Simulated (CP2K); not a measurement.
## Near-edge X-ray absorption of phosphinine by TDDFT

Wanted: line positions and strengths at the P L₂,₃ edge of phosphinine.

Method: linear-response TDDFT with core-valence separation, all-electron GAPW, in CP2K 2026.2.

This is a report of a sequence of runs, with most program output left out.

## Step 1: The structure

Bond lengths: C1–C2 1.404 Å, C2–C3 1.393 Å, C3–P4 1.836 Å, P4–C5 1.836 Å, C1–C6 1.404 Å, C5–C6 1.393 Å, C1–H7 1.091 Å, C2–H8 1.091 Å, C3–H9 1.086 Å, C5–H10 1.086 Å, C6–H11 1.091 Å. Angles: C1–C2–C3 124.8°, C1–C2–H8 117.6°, C3–C2–H8 117.6°, C2–C1–C6 123.7°, C2–C1–H7 118.2°, C6–C1–H7 118.2°, C2–C3–P4 123.7°, C2–C3–H9 119.6°, P4–C3–H9 116.7°, C3–P4–C5 99.3°, P4–C5–C6 123.7°, P4–C5–H10 116.7°, C6–C5–H10 119.6°, C1–C6–C5 124.8°.

## Step 2: Geometry

The start structure is a rough guess, built from the bonding pattern.

The input, run.inp:

```
&GLOBAL
  PROJECT mol
  RUN_TYPE GEO_OPT
  PRINT_LEVEL LOW
  PREFERRED_DIAG_LIBRARY SCALAPACK
&END GLOBAL
&MOTION
  &GEO_OPT
    OPTIMIZER BFGS
    MAX_ITER 60
    MAX_FORCE 6.0E-4
    MAX_DR 6.0E-3
    RMS_DR 3.0E-3
  &END GEO_OPT
&END MOTION
&FORCE_EVAL
  &DFT
    BASIS_SET_FILE_NAME BASIS_MOLOPT_UZH
    POTENTIAL_FILE_NAME POTENTIAL_UZH
    CHARGE 0
    &MGRID
      CUTOFF 320
      REL_CUTOFF 40
    &END MGRID
    &SCF
      EPS_SCF 1.0E-6
      MAX_SCF 60
    &END SCF
    &XC
      &XC_FUNCTIONAL PBE
      &END XC_FUNCTIONAL
    &END XC
  &END DFT
  &SUBSYS
    &CELL
      ABC 12 12 12
      PERIODIC XYZ
    &END CELL
    &TOPOLOGY
      &CENTER_COORDINATES
      &END CENTER_COORDINATES
    &END TOPOLOGY
    &COORD
      C    -0.249200    1.116300    0.056500
      C    -1.312600    0.202900   -0.017100
      C    -1.169600   -1.180500   -0.090700
      P     0.454700   -2.036800   -0.103200
      C     1.561600   -0.575500    0.001800
      C     1.102600    0.737900    0.064700
      H    -0.486500    2.179500    0.110400
      H    -2.326400    0.606800   -0.016500
      H    -2.053400   -1.809900   -0.144700
      H     2.629800   -0.772400    0.013900
      H     1.849000    1.531700    0.124800
    &END COORD
    &KIND C
      BASIS_SET TZV2P-MOLOPT-PBE-GTH-q4
      POTENTIAL GTH-PBE-q4
    &END KIND
    &KIND P
      BASIS_SET TZV2P-MOLOPT-PBE-GTH-q5
      POTENTIAL GTH-PBE-q5
    &END KIND
    &KIND H
      BASIS_SET TZV2P-MOLOPT-PBE-GTH-q1
      POTENTIAL GTH-PBE-q1
    &END KIND
  &END SUBSYS
&END FORCE_EVAL
```

Run with:

```sh
OMP_NUM_THREADS=2 cp2k.psmp -i run.inp -o run.out
```

Elapsed: 1.8 min, on 2 threads of Arm Neoverse V1, shared host; peak memory 0.96 GiB; 3.3 min of CPU time.

The optimisation converged. Bond lengths (Å): C1–C2 1.399, C1–C6 1.399, C2–C3 1.395, C3–P4 1.739, P4–C5 1.739, C5–C6 1.395, C–H 1.090 to 1.093.

## Step 3: P L₂,₃ edge, PBEh(45%), aug-cc-pVDZ

One atom of each bonding pattern is excited: P4 (bonded to 2 C).

The input, run.inp:

```
&GLOBAL
  PROJECT mol
  RUN_TYPE ENERGY
  PRINT_LEVEL LOW
  PREFERRED_DIAG_LIBRARY SCALAPACK
&END GLOBAL
&FORCE_EVAL
  &DFT
    BASIS_SET_FILE_NAME EMSL_BASIS_SETS
    POTENTIAL_FILE_NAME POTENTIAL
    AUTO_BASIS RI_XAS MEDIUM
    CHARGE 0
    &MGRID
      CUTOFF 300
      REL_CUTOFF 50
      NGRIDS 5
    &END MGRID
    &QS
      METHOD GAPW
    &END QS
    &POISSON
      PERIODIC NONE
      PSOLVER WAVELET
    &END POISSON
    &SCF
      SCF_GUESS ATOMIC
      EPS_SCF 1.0E-07
      MAX_SCF 60
    &END SCF
    &RELATIVISTIC
      METHOD ZORA
      ZORA_TYPE MP
      TRANSFORMATION ATOM
    &END RELATIVISTIC
    &XC
      &XC_FUNCTIONAL
        &HYB_GGA_XC_PBEH
          _BETA 0.45
        &END HYB_GGA_XC_PBEH
      &END XC_FUNCTIONAL
      &HF
        FRACTION 0.45
        &MEMORY
          MAX_MEMORY 3600
        &END MEMORY
      &END HF
    &END XC
    &XAS_TDP
      &DONOR_STATES
        DEFINE_EXCITED BY_INDEX
        ATOM_LIST 4
        STATE_TYPES 2p
        N_SEARCH 10
        LOCALIZE
      &END DONOR_STATES
      TAMM_DANCOFF T
      N_EXCITED 16
      EXCITATIONS RCS_SINGLET
      EXCITATIONS RCS_TRIPLET
      SOC
      GRID P 150 200
      &KERNEL
        RI_REGION 3
        &XC_FUNCTIONAL
          &HYB_GGA_XC_PBEH
            _BETA 0.45
          &END HYB_GGA_XC_PBEH
        &END XC_FUNCTIONAL
        &EXACT_EXCHANGE
          FRACTION 0.45
        &END EXACT_EXCHANGE
      &END KERNEL
    &END XAS_TDP
    &LOCALIZE
    &END LOCALIZE
  &END DFT
  &SUBSYS
    &CELL
      ABC 13 13 13
      PERIODIC NONE
    &END CELL
    &TOPOLOGY
      &CENTER_COORDINATES
      &END CENTER_COORDINATES
    &END TOPOLOGY
    &COORD
      C    -0.251524    1.126048    0.056288
      C    -1.302419    0.205567   -0.017139
      C    -1.104669   -1.173724   -0.088472
      P     0.440437   -1.972228   -0.099084
      C     1.500058   -0.596594   -0.000346
      C     1.091787    0.736009    0.063597
      H    -0.488246    2.188768    0.110262
      H    -2.324878    0.590841   -0.017404
      H    -1.987276   -1.816118   -0.143079
      H     2.572914   -0.805366    0.011533
      H     1.853816    1.516798    0.123845
    &END COORD
    &KIND C
      BASIS_SET aug-cc-pVDZ
      POTENTIAL ALL
    &END KIND
    &KIND P
      BASIS_SET aug-cc-pVDZ
      POTENTIAL ALL
    &END KIND
    &KIND H
      BASIS_SET aug-cc-pVDZ
      POTENTIAL ALL
    &END KIND
  &END SUBSYS
&END FORCE_EVAL
```

It took 78 s on 2 threads; peak memory 1.9 GiB; 2.3 min of CPU time.

187 basis functions. The leading line of an atom is its first one with 35 % of the strongest within 2.5 eV of its lowest line over the strength cut. The first lines with a strength over 0.0003, states within 0.01 eV together:

| atom | energy (eV) | states | strength, one atom |
| --- | --- | --- | --- |
| P4 (bonded to 2 C) | 130.96 | 4 | 0.0003 |
|  | 131.04 | 4 | 0.0014 |
|  | 131.64 | 1 | 0.0008 |
|  | 131.78 | 2 | 0.0020 |
|  | 131.83 | 4 | 0.0009 |
|  | 131.98 | 1 | 0.0019 |
|  | 132.56 | 2 | 0.0016 |

Broadened with Gaussians of full width 0.5 eV, alike atoms added (oscillator strength per eV; rows of zeros left out):

```
E (eV)    sum
130.75  0.001
131.00  0.003
131.25  0.002
131.50  0.004
131.75  0.009
132.00  0.008
132.25  0.004
132.50  0.008
132.75  0.012
133.00  0.011
133.25  0.016
133.50  0.013
133.75  0.009
134.00  0.018
134.25  0.016
134.50  0.009
134.75  0.012
135.00  0.012
135.25  0.008
135.50  0.007
135.75  0.006
136.00  0.003
```

## Step 4: GW2X correction, P L₂,₃ edge

Changed: GW2X switched on. The orbitals of the earlier run with this functional and basis are copied in, so most of the SCF is skipped.

Changes to run.inp since step 3:

```diff
@@ -25,3 +25,3 @@
     &SCF
-      SCF_GUESS ATOMIC
+      SCF_GUESS RESTART
       EPS_SCF 1.0E-07
@@ -72,2 +72,4 @@
       &END KERNEL
+      &GW2X
+      &END GW2X
     &END XAS_TDP
```

Run time: 28 s. Hardware: 2 threads; peak memory 1.9 GiB; 50 s of CPU time.

The closing ENERGY line (-534.241 Ha) differs from the SCF total energy (-535.843 Ha); it is printed after the GW2X step and isn't used here.

The lowest line over the strength cut lies at 133.91 eV, against 130.96 eV (PBEh(45%), aug-cc-pVDZ).

Core ionisation energies at this level: P4 137.15/137.15/137.97 eV; the 2p½ level lies 0.82 eV above the 2p3/2 pair.

## Step 5: Another functional, P L₂,₃ edge

Changed: functional from PBEh(45%) to BHandHLYP.

Changes to run.inp since step 3:

```diff
@@ -36,8 +36,7 @@
       &XC_FUNCTIONAL
-        &HYB_GGA_XC_PBEH
-          _BETA 0.45
-        &END HYB_GGA_XC_PBEH
+        &HYB_GGA_XC_BHANDHLYP
+        &END HYB_GGA_XC_BHANDHLYP
       &END XC_FUNCTIONAL
       &HF
-        FRACTION 0.45
+        FRACTION 0.5
         &MEMORY
@@ -64,8 +63,7 @@
         &XC_FUNCTIONAL
-          &HYB_GGA_XC_PBEH
-            _BETA 0.45
-          &END HYB_GGA_XC_PBEH
+          &HYB_GGA_XC_BHANDHLYP
+          &END HYB_GGA_XC_BHANDHLYP
         &END XC_FUNCTIONAL
         &EXACT_EXCHANGE
-          FRACTION 0.45
+          FRACTION 0.5
         &END EXACT_EXCHANGE
```

It took 76 s on 2 threads; peak memory 1.8 GiB; 2.3 min of CPU time.

The lowest line over the strength cut lies at 132.37 eV, against 130.96 eV (PBEh(45%), aug-cc-pVDZ).

## Step 6: Another basis, P L₂,₃ edge

Changed: basis from aug-cc-pVDZ to 6-31G*.

Changes to run.inp since step 3:

```diff
@@ -99,3 +99,3 @@
     &KIND C
-      BASIS_SET aug-cc-pVDZ
+      BASIS_SET 6-31G*
       POTENTIAL ALL
@@ -103,3 +103,3 @@
     &KIND P
-      BASIS_SET aug-cc-pVDZ
+      BASIS_SET 6-31G*
       POTENTIAL ALL
@@ -107,3 +107,3 @@
     &KIND H
-      BASIS_SET aug-cc-pVDZ
+      BASIS_SET 6-31G*
       POTENTIAL ALL
```

Run time: 31 s. Hardware: 2 threads; peak memory 1.2 GiB.

The lowest line over the strength cut lies at 130.96 eV, against 130.96 eV (PBEh(45%), aug-cc-pVDZ).

```csv
atom,energy (eV),states,"strength, one atom"
P4 (bonded to 2 C),130.96,4,0.0004
,131.02,4,0.0021
,131.33,1,0.0008
,131.49,1,0.0035
```

## Step 7: Another input, P L₂,₃ edge

In this try the input is made faulty on purpose, to show what that does.

Changes to run.inp since step 3:

```diff
@@ -25,3 +25,3 @@
     &SCF
-      SCF_GUESS ATOMIC
+      SCF_GUESS RESTART
       EPS_SCF 1.0E-07
@@ -68,5 +68,2 @@
         &END XC_FUNCTIONAL
-        &EXACT_EXCHANGE
-          FRACTION 0.45
-        &END EXACT_EXCHANGE
       &END KERNEL
```

Run time: 25 s. Hardware: 2 threads; peak memory 1.9 GiB; 45 s of CPU time.

The input has a fault: exact exchange is left out of the kernel though the ground state has it. The lowest line over the strength cut lies at 133.99 eV, against 130.96 eV (PBEh(45%), aug-cc-pVDZ).

Exact exchange in the kernel carries most of the electron–hole attraction. Without it the lines fall back towards bare orbital-energy differences, higher up and mixed.

```
              atom  energy (eV)  states  strength, one atom
P4 (bonded to 2 C)       133.99       4              0.0007
                         134.79       4              0.0005
                         135.48       4              0.0003
                         135.54       4              0.0005
```

## Step 8: The P L₂,₃ edge level by level

| level | exact exchange (%) | P4 (eV) |
| --- | --- | --- |
| PBEh(45%) | 45 | 131.1 |
| BHandHLYP | 50 | 133.0 |
| PBEh(45%) + GW2X | 45 | 134.0 |

First maxima of the broadened partial spectra.

## Step 9: Results

| Item | Value |
| --- | --- |
| P L₂,₃ edge, leading lines, PBEh(45%) + GW2X | P4 134.73 eV |

In words: Lines are vertical, at one geometry, with no vibrational structure. GW2X ionisation energies and lines can be off by 1 to 2 eV either way, and a good line position may hide errors that cancel. Rydberg lines, and the discretised continuum above threshold, depend on the basis and the box.

[Logs are printed without paths, hosts, clocks, repeated set-up lines and the standing remarks that a program may print on its own settings, such as how far it seeks lower states.]

[Hosts, paths, dates, database ids (printed as entryN), source tags and the programs' standing remarks are cut or masked in the printed files.]
